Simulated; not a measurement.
## Simulated STM of Ta(210): cost of one run

Plane-wave DFT, RPBE, built-in PAW; Tersoff-Hamann images, but for the change named below. The cell holds 13 atoms.

Input file input.yaml:

```yaml
crystal:
  lattice:
    - [3.31, 0.0, 0.0]
    - [0.0, 7.40138501, 0.0]
    - [0.0, 0.0, 25.8816620066]
  atoms:
    - { symbol: Ta, position: [0.5, 0.1, 0.3284178581] }
    - { symbol: Ta, position: [0.0, 0.8, 0.3570148817] }
    - { symbol: Ta, position: [0.5, 0.5, 0.3856119054] }
[... 4 atom lines left out ...]
    - { symbol: Ta, position: [0.0, -0.0038723501, 0.5269484285] }
    - { symbol: Ta, position: [0.5, 0.698744792, 0.5546609496] }
    - { symbol: Ta, position: [0.0, 0.3953926741, 0.5813118515] }
    - { symbol: Ta, position: [0.5, 0.0887815719, 0.6112579908] }
    - { symbol: Ta, position: [0.0, 0.7897174427, 0.6378496604] }
    - { symbol: Ta, position: [0.5, 0.4955916838, 0.6574878318] }
kpoints:
  mp_grid: { grid: [18, 8, 1] }
hamiltonian:
  xc: rpbe
scf:
  occupations: { method: fermi_dirac, width: 0.05 }
  convergence: { dr2_threshold: 1.0e-09 }
  n_extra_bands: 26
efield:
  axis: 3
  dipole_correction: true
  ramp_position: 0.97
  ramp_width: 0.06
output:
  band_densities: [{ e_range: [-0.7, 0] }, { e_range: [0, 0.7] }]
  write_potential: true
  write_density: true
  volumetric_format: npy
```

Started as:

```
$ dft run input.yaml --threads 4 --pin off --max-ram 6144MiB --backend cpu --events-out ev --progress --plain --runs-dir out
```

The cutoff in use is 420 eV. For reference, a run of the same kind (13 atoms, 6 k-points, 111 bands and 12,517 plane waves; 11 SCF cycles) took 11 s and 1.6 GiB on the same hardware.

What time and memory should one allow on 4 threads of Intel Xeon 6975P-C (Granite Rapids), shared host?

A cutoff of 420 eV is a sphere of radius 10.5 Å⁻¹, so a cell of 634 Å³ holds about V·G³/6π² = 12,392 plane waves. At two electrons a band, the 169 electrons need 85 bands, and 26 more are carried. Symmetry cuts the 18×8×1 mesh from 144 to 50 points. The run has 50 k-points, 111 bands and 12,517 plane waves. Taking the work of a cycle as k-points × spins × bands × plane waves, that is 8.3 times the reference, or 92 s at the reference's 11 cycles. The run needed as many. One copy of the wavefunctions takes 1 GiB at 16 bytes a coefficient, against 0.12 GiB in the reference; grids, projectors and work arrays come on top. Measured: about 78 s, with a peak of 4.2 GiB. The estimate holds within 25 %.

[Logs are printed without paths, hosts, clocks, repeated set-up lines and the standing remarks that a program may print on its own settings, such as how far it seeks lower states.]

[Hosts, paths, dates, database ids (printed as entryN), source tags and the programs' standing remarks are cut or masked in the printed files.]
